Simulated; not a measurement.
# AlAs wire along [110], 10 atoms a period, H-terminated: bands under strain

What gap, if any, does the AlAs wire along [110], 10 atoms a period, H-terminated have, and how does it change under strain?

Calculated with an electronic-structure code; DFT PBE, plane waves, PAW; relaxation of a wire's period, in the first sound run; inputs show where later runs differ.

Report form: the programs' logs are mostly left out.

### Step 1. The starting structure

The cell holds 20 atoms: 10 H, 5 Al and 5 As. Cell: a = 15.764 Å, b = 15.441 Å, c = 4.052 Å, α = 90.0°, β = 90.0°, γ = 90.0°. Vacuum lies along a and b. The structure's axis is c.

### Step 2. The relaxed wire

Band widths follow the bond lengths, so the wire is relaxed first. The atoms and the third cell vector are free; the box across stays fixed as vacuum. A Fermi-Dirac smearing is set since the result may be a metal. The pressure printed is a third of the stress's trace over the whole box, vacuum included; only the stress along the axis is relaxed.

input.yaml reads:

```yaml
crystal:
  lattice:
    - [15.764, 0.0, 0.0]
    - [0.0, 15.441, 0.0]
    - [0.0, 0.0, 4.0517218562]
  atoms:
    - { symbol: H, position: [0.305820413, 0.351393105, 0.0] }
    - { symbol: Al, position: [0.363321043, 0.434412315, 0.0] }
    - { symbol: As, position: [0.635935861, 0.303212203, 0.0] }
    - { symbol: H, position: [0.692703999, 0.221250562, 0.0] }
    - { symbol: Al, position: [0.726807467, 0.434412315, 0.0] }
    - { symbol: H, position: [0.215681299, 0.565612427, 0.312353549] }
    - { symbol: H, position: [0.784308097, 0.434412315, 0.316383917] }
    - { symbol: As, position: [0.454192649, 0.696812539, 0.5] }
    - { symbol: As, position: [0.454192649, 0.434412315, 0.5] }
    - { symbol: H, position: [0.487563626, 0.220192993, 0.5] }
    - { symbol: H, position: [0.510960786, 0.77877418, 0.5] }
    - { symbol: Al, position: [0.545064255, 0.303212203, 0.5] }
    - { symbol: Al, position: [0.545064255, 0.565612427, 0.5] }
    - { symbol: H, position: [0.784308097, 0.434412315, 0.683616083] }
    - { symbol: H, position: [0.215681299, 0.565612427, 0.687646451] }
    - { symbol: As, position: [0.272449437, 0.565612427, 0.0] }
    - { symbol: H, position: [0.305820413, 0.77983175, 0.0] }
    - { symbol: Al, position: [0.363321043, 0.696812539, 0.0] }
    - { symbol: As, position: [0.635935861, 0.565612427, 0.0] }
    - { symbol: H, position: [0.692703999, 0.647574068, 0.0] }
kpoints:
  mp_grid: { grid: [1, 1, 20] }
scf:
  occupations: { method: fermi_dirac, width: 0.05 }
hamiltonian:
  xc: pbe
relax:
  cell: { fix: [a, b, alpha, beta, gamma] }
  max_steps: 45
  f_tol: 0.03
```

On the command line:

```
> dft run input.yaml --threads 4 --pin off --max-ram 16384MiB --backend cpu --events-out ev --progress --plain --runs-dir out
```

Elapsed: 2.3 min, on 4 threads of Arm Neoverse V1, shared host; peak memory 2 GiB.

The steps of the relaxation:

```
step  energy less that of the first step (eV)  largest force component (eV/Å)  pressure (GPa)  volume (Å³)
   1                                   0.0000                          0.8343            0.43       986.24
   2                                  -0.7678                          0.4514            0.09      1010.38
   3                                  -0.8411                          0.3141           -0.02      1030.34
   4                                  -0.8563                          0.0328           -0.02      1030.64
   5                                  -0.8589                          0.0408            0.00      1030.25
   6                                  -0.8628                          0.0419            0.00      1030.07
   7                                  -0.8642                          0.0248           -0.01      1029.79
  8*                                  -0.8736                          0.0244            0.00      1029.79
```

Relaxation steps marked * repeat the geometry before them on a plane-wave basis chosen anew for their cell, so energy and pressure can jump there.

Forces are held to the 2 operations that the run works with; a distortion that breaks them can't arise in this run.

```csv
cell as run,before,after,change
c (Å),4.052,4.231,+4.4 %
```

The atoms that moved most (Å, along periodic axes as changes of fractional coordinates times the final cell, across vacuum about the mean position):

| atom | dx | dy | dz | length |
| --- | --- | --- | --- | --- |
| H20 | -0.282 | -0.080 | 0.000 | 0.293 |
| As16 | 0.246 | 0.002 | 0.000 | 0.246 |
| H4 | -0.170 | 0.173 | 0.000 | 0.242 |
| H15 | 0.124 | 0.052 | 0.197 | 0.238 |
| H6 | 0.124 | 0.052 | -0.197 | 0.238 |
| Al5 | 0.223 | 0.008 | 0.000 | 0.223 |
| As3 | -0.082 | 0.201 | 0.000 | 0.217 |
| Al2 | 0.036 | -0.210 | 0.000 | 0.213 |

Final coordinates:

```cif
data_structure
_symmetry_space_group_name_H-M 'P 1'
_symmetry_Int_Tables_number 1
_cell_length_a 15.7640
_cell_length_b 15.4410
_cell_length_c 4.2307
_cell_angle_alpha 90.000
_cell_angle_beta 90.000
_cell_angle_gamma 90.000
_cell_volume 1029.79
loop_
_atom_site_label
_atom_site_type_symbol
_atom_site_fract_x
_atom_site_fract_y
_atom_site_fract_z
_atom_site_occupancy
H1 H 0.29774 0.34475 0.00000 1
Al2 Al 0.36561 0.42079 0.00000 1
As3 As 0.63070 0.31622 0.00000 1
H4 H 0.68192 0.23243 0.00000 1
Al5 Al 0.74097 0.43491 0.00000 1
H6 H 0.22355 0.56898 0.26583 1
H7 H 0.79319 0.44039 0.31290 1
As8 As 0.44878 0.69127 0.50000 1
As9 As 0.45091 0.43171 0.50000 1
H10 H 0.48909 0.21305 0.50000 1
H11 H 0.50688 0.77005 0.50000 1
Al12 Al 0.54495 0.29927 0.50000 1
Al13 Al 0.54339 0.56048 0.50000 1
H14 H 0.79319 0.44039 0.68710 1
H15 H 0.22355 0.56898 0.73417 1
As16 As 0.28807 0.56574 0.00000 1
H17 H 0.30250 0.79196 0.00000 1
Al18 Al 0.36329 0.70987 0.00000 1
As19 As 0.62873 0.55553 0.00000 1
H20 H 0.67481 0.64240 0.00000 1
```

Numbers from this step:

| Quantity | Value |
| --- | --- |
| cell length along the wire | 4.231 Å |

The cell's length comes to 4.231 Å with spin left out.

### Step 3. The wire at its relaxed period

This step: DFT PBE, plane waves, PAW; bands of a perfect wire.

At the relaxed period the bands are computed along the axis; those that cross an energy going forward count the channels that a perfect wire would open there.

input.yaml reads:

```yaml
crystal:
  lattice:
    - [15.764, 0.0, 0.0]
    - [0.0, 15.441, 0.0]
    - [0.0, 0.0, 4.2306647568]
  atoms:
    - { symbol: H, position: [0.297742098, 0.34475175, 0.0] }
    - { symbol: Al, position: [0.365614003, 0.4207918, 0.0] }
    - { symbol: As, position: [0.630704158, 0.316222831, 0.0] }
    - { symbol: H, position: [0.681922709, 0.232428057, 0.0] }
    - { symbol: Al, position: [0.740969542, 0.434911524, 0.0] }
    - { symbol: H, position: [0.223545006, 0.568984164, 0.265832791] }
    - { symbol: H, position: [0.793194653, 0.440389208, 0.312896049] }
    - { symbol: As, position: [0.448784066, 0.691273105, 0.5] }
    - { symbol: As, position: [0.450907811, 0.431706881, 0.5] }
    - { symbol: H, position: [0.489086662, 0.213051973, 0.5] }
    - { symbol: H, position: [0.506875156, 0.770048431, 0.5] }
    - { symbol: Al, position: [0.544949803, 0.299266343, 0.5] }
    - { symbol: Al, position: [0.543394405, 0.560483001, 0.5] }
    - { symbol: H, position: [0.793194653, 0.440389208, 0.687103951] }
    - { symbol: H, position: [0.223545006, 0.568984164, 0.734167209] }
    - { symbol: As, position: [0.288066641, 0.565744537, 0.0] }
    - { symbol: H, position: [0.302503697, 0.791961077, 0.0] }
    - { symbol: Al, position: [0.363293228, 0.709867829, 0.0] }
    - { symbol: As, position: [0.6287286, 0.55553315, 0.0] }
    - { symbol: H, position: [0.674814651, 0.642400818, 0.0] }
kpoints:
  mp_grid: { grid: [1, 1, 19] }
  band_path: { path: ["Γ", Z], npoints: 90 }
scf:
  occupations: { method: fermi_dirac, width: 0.05 }
hamiltonian:
  xc: pbe
output:
  dos: { e_range: [-5, 4] }
  write_potential: true
  write_density: true
  volumetric_format: npy
```

Run time: 2.3 min. Hardware: 4 threads; peak memory 3.8 GiB.

Numbers from this step:

```yaml
band_gap: 1.074 eV
```

The electronic bands at the labelled points (eV, zero at the Fermi level; v1 is the highest filled band, c1 the lowest empty one):

| point | v4 | v3 | v2 | v1 | c1 | c2 | c3 | c4 |
| --- | --- | --- | --- | --- | --- | --- | --- | --- |
| Γ | -2.43 | -2.32 | -2.13 | -0.54 | 0.54 | 0.62 | 0.93 | 1.13 |
| halfway | -2.81 | -2.62 | -2.47 | -1.54 | 1.43 | 1.76 | 1.90 | 2.12 |
| Z | -2.94 | -2.85 | -2.75 | -2.18 | 0.90 | 1.48 | 1.63 | 1.96 |

The gap is 1.07 eV, with spin left out.

On this path the gap is direct, 1.07 eV, with the valence top at Γ and the conduction bottom at Γ.

### Step 4. Strain along the wire, period over the relaxed period 0.96, k-mesh 1×1×15

This step: DFT PBE, plane waves, PAW; relaxation at a fixed period.

The period is set to 0.96 times the relaxed one and the atoms relax within it: strain changes bond lengths and angles, which shifts the bands against each other. Against the first PBE run of this kind, the mesh along the wire has 15 points against 19.

Edit input.yaml of step 3 so:

```diff
@@ -4,3 +4,3 @@
     - [0.0, 15.441, 0.0]
-    - [0.0, 0.0, 4.2306647568]
+    - [0.0, 0.0, 4.0614381666]
   atoms:
@@ -27,3 +27,3 @@
 kpoints:
-  mp_grid: { grid: [1, 1, 19] }
+  mp_grid: { grid: [1, 1, 15] }
   band_path: { path: ["Γ", Z], npoints: 90 }
@@ -33,6 +33,6 @@
   xc: pbe
+relax:
+  max_steps: 40
+  f_tol: 0.02
 output:
-  dos: { e_range: [-5, 4] }
-  write_potential: true
-  write_density: true
-  volumetric_format: npy
+  stress: true
```

It took 2.6 min on 4 threads; peak memory 3.8 GiB.

Relaxation path:

```
step  energy less that of the first step (eV)  largest force component (eV/Å)
   1                                   0.0000                          0.6459
   2                                  -0.0823                          0.2845
   3                                  -0.0873                          0.0299
   4                                  -0.0876                          0.0061
```

The run keeps the 2 symmetry operations that it works with, so distortions that break them were not tested.

The atoms that moved most (Å):

```
atom      dx      dy      dz  length
  H1  -0.078   0.028   0.000   0.083
  H7   0.079  -0.010   0.017   0.082
 H14   0.079  -0.010  -0.017   0.082
 H15  -0.052   0.013  -0.036   0.065
  H6  -0.052   0.013   0.036   0.065
 H17  -0.058   0.013   0.000   0.060
As19   0.058  -0.004   0.000   0.058
 As3   0.054  -0.016   0.000   0.056
```

The relaxed structure:

```cif
data_structure
_symmetry_space_group_name_H-M 'P 1'
_symmetry_Int_Tables_number 1
_cell_length_a 15.7640
_cell_length_b 15.4410
_cell_length_c 4.0614
_cell_angle_alpha 90.000
_cell_angle_beta 90.000
_cell_angle_gamma 90.000
_cell_volume 988.60
loop_
_atom_site_label
_atom_site_type_symbol
_atom_site_fract_x
_atom_site_fract_y
_atom_site_fract_z
_atom_site_occupancy
H1 H 0.29280 0.34656 0.00000 1
Al2 Al 0.36242 0.42096 0.00000 1
As3 As 0.63413 0.31517 0.00000 1
H4 H 0.68517 0.23136 0.00000 1
Al5 Al 0.74374 0.43424 0.00000 1
H6 H 0.22023 0.56981 0.27468 1
H7 H 0.79822 0.43974 0.31704 1
As8 As 0.44923 0.69149 0.50000 1
As9 As 0.45181 0.43098 0.50000 1
H10 H 0.48694 0.21264 0.50000 1
H11 H 0.50696 0.77045 0.50000 1
Al12 Al 0.54451 0.29753 0.50000 1
Al13 Al 0.54314 0.56040 0.50000 1
H14 H 0.79822 0.43974 0.68296 1
H15 H 0.22023 0.56981 0.72532 1
As16 As 0.28534 0.56667 0.00000 1
H17 H 0.29881 0.79280 0.00000 1
Al18 Al 0.36002 0.71108 0.00000 1
As19 As 0.63238 0.55527 0.00000 1
H20 H 0.67751 0.64250 0.00000 1
```

Numbers from this step:

| Quantity | Value |
| --- | --- |
| band gap | 0.8246 eV |

Electronic bands along the path, in eV, zero at the Fermi level; v1 is the highest filled band, c1 the lowest empty one:

```
  point     v4     v3     v2     v1    c1    c2    c3    c4
      Γ  -2.77  -2.47  -2.17  -0.40  0.58  0.67  0.97  1.03
halfway  -3.15  -2.97  -2.87  -1.69  1.09  1.46  1.56  1.79
      Z  -3.39  -3.16  -3.14  -2.47  0.43  1.08  1.24  1.61
```

The gap is 0.825 eV, against 1.07 eV under PBE at the relaxed period.

### Step 5. At a strained period, period over the relaxed period 0.98, k-mesh 1×1×15

The period is set to 0.98 times the relaxed one and the atoms relax within it: strain changes bond lengths and angles, which shifts the bands against each other. Against the first PBE run of this kind, the mesh along the wire has 15 points against 19.

The cell differs from the one that the last finished run ended in (c 4.061 → 4.146 Å).

Edit input.yaml of step 4 so:

```diff
@@ -4,3 +4,3 @@
     - [0.0, 15.441, 0.0]
-    - [0.0, 0.0, 4.0614381666]
+    - [0.0, 0.0, 4.1460514617]
   atoms:
```

Elapsed: 2.5 min, on 4 threads; peak memory 3.9 GiB; 9.9 min of CPU time.

Step by step:

```
step  energy less that of the first step (eV)  largest force component (eV/Å)
   1                                   0.0000                          0.3183
   2                                  -0.0195                          0.1433
   3                                  -0.0210                          0.0135
   4                                  -0.0210                          0.0137
```

Forces are held to the 2 operations that the run works with; a distortion that breaks them can't arise in this run.

The atoms that moved most (Å):

| atom | dx | dy | dz | length |
| --- | --- | --- | --- | --- |
| H1 | -0.039 | 0.016 | 0.000 | 0.042 |
| H14 | 0.038 | -0.005 | -0.009 | 0.039 |
| H7 | 0.038 | -0.005 | 0.009 | 0.039 |
| H17 | -0.032 | 0.010 | 0.000 | 0.034 |
| H4 | 0.033 | -0.005 | 0.000 | 0.034 |
| H15 | -0.025 | 0.010 | -0.017 | 0.032 |
| H6 | -0.025 | 0.010 | 0.017 | 0.032 |
| Al18 | -0.027 | 0.015 | 0.000 | 0.031 |

Final coordinates:

```xyz
20
Lattice="15.7640 0.0000 0.0000 0.0000 15.4410 0.0000 0.0000 0.0000 4.1461" Properties=species:S:1:pos:R:3
H     4.6544    5.3394    0.0000
Al    5.7401    6.4991    0.0000
As    9.9710    4.8735    0.0000
H    10.7829    3.5835    0.0000
Al   11.7030    6.7110    0.0000
H     3.4990    8.7957    1.1196
H    12.5418    6.7952    1.3068
As    7.0747   10.6749    2.0730
As    7.1180    6.6558    2.0730
H     7.6932    3.2824    2.0730
H     7.9911   11.8897    2.0730
Al    8.5887    4.6015    2.0730
Al    8.5613    8.6535    2.0730
H    12.5418    6.7952    2.8393
H     3.4990    8.7957    3.0264
As    4.5216    8.7460    0.0000
H     4.7366   12.2390    0.0000
Al    5.6998   10.9758    0.0000
As    9.9367    8.5739    0.0000
H    10.6567    9.9167    0.0000
```

Electronic bands along the path, in eV, zero at the Fermi level; v1 is the highest filled band, c1 the lowest empty one:

```
  point     v4     v3     v2     v1    c1    c2    c3    c4
      Γ  -2.58  -2.49  -2.19  -0.52  0.53  0.61  0.95  1.03
halfway  -3.00  -2.83  -2.71  -1.66  1.23  1.57  1.70  1.93
      Z  -3.19  -3.04  -2.97  -2.37  0.64  1.25  1.41  1.76
```

The gap is 1.05 eV, against 1.07 eV under PBE at the relaxed period.

### Step 6. Strain along the wire, period over the relaxed period 1.02, k-mesh 1×1×14

The period is set to 1.02 times the relaxed one and the atoms relax within it: strain changes bond lengths and angles, which shifts the bands against each other. Against the first PBE run of this kind, the mesh along the wire has 14 points against 19.

The cell differs from the one that the last finished run ended in (c 4.146 → 4.315 Å).

Edit input.yaml of step 5 so:

```diff
@@ -4,3 +4,3 @@
     - [0.0, 15.441, 0.0]
-    - [0.0, 0.0, 4.1460514617]
+    - [0.0, 0.0, 4.315278052]
   atoms:
@@ -27,3 +27,3 @@
 kpoints:
-  mp_grid: { grid: [1, 1, 15] }
+  mp_grid: { grid: [1, 1, 14] }
   band_path: { path: ["Γ", Z], npoints: 90 }
```

It took 2.7 min on 4 threads; peak memory 4 GiB.

Relaxation path:

```
step  energy less that of the first step (eV)  largest force component (eV/Å)
   1                                   0.0000                          0.2432
   2                                  -0.0164                          0.1356
   3                                  -0.0196                          0.0204
   4                                  -0.0198                          0.0052
```

The run keeps the 2 symmetry operations that it works with, so distortions that break them were not tested.

The atoms that moved most (Å):

```csv
atom,dx,dy,dz,length
H14,-0.049,0.011,0.012,0.051
H7,-0.049,0.011,-0.012,0.051
As19,-0.042,0.005,0.000,0.042
H6,0.033,-0.003,-0.019,0.039
H15,0.033,-0.003,0.019,0.039
Al5,-0.034,0.011,0.000,0.036
H20,-0.033,0.000,0.000,0.033
As16,0.032,-0.001,0.000,0.032
```

The relaxed structure:

```xyz
20
Lattice="15.7640 0.0000 0.0000 0.0000 15.4410 0.0000 0.0000 0.0000 4.3153" Properties=species:S:1:pos:R:3
H     4.7214    5.3190    0.0000
Al    5.7917    6.4924    0.0000
As    9.9173    4.8827    0.0000
H    10.7476    3.6034    0.0000
Al   11.6463    6.7268    0.0000
H     3.5573    8.7825    1.1277
H    12.4553    6.8115    1.3380
As    7.0681   10.6738    2.1576
As    7.1066    6.6559    2.1576
H     7.7285    3.2817    2.1576
H     8.0034   11.8752    2.1576
Al    8.5976    4.6183    2.1576
Al    8.5565    8.6513    2.1576
H    12.4553    6.8115    2.9773
H     3.5573    8.7825    3.1875
As    4.5733    8.7345    0.0000
H     4.7995   12.2310    0.0000
Al    5.7538   10.9613    0.0000
As    9.8695    8.5832    0.0000
H    10.6050    9.9189    0.0000
```

The gap is 1.09 eV, against 1.07 eV under PBE at the relaxed period.

(Continued in part 2 of 2.)

[Logs are printed without paths, hosts, clocks, repeated set-up lines and the standing remarks that a program may print on its own settings, such as how far it seeks lower states.]

[Hosts, paths, dates, database ids (printed as entryN), source tags and the programs' standing remarks are cut or masked in the printed files.]
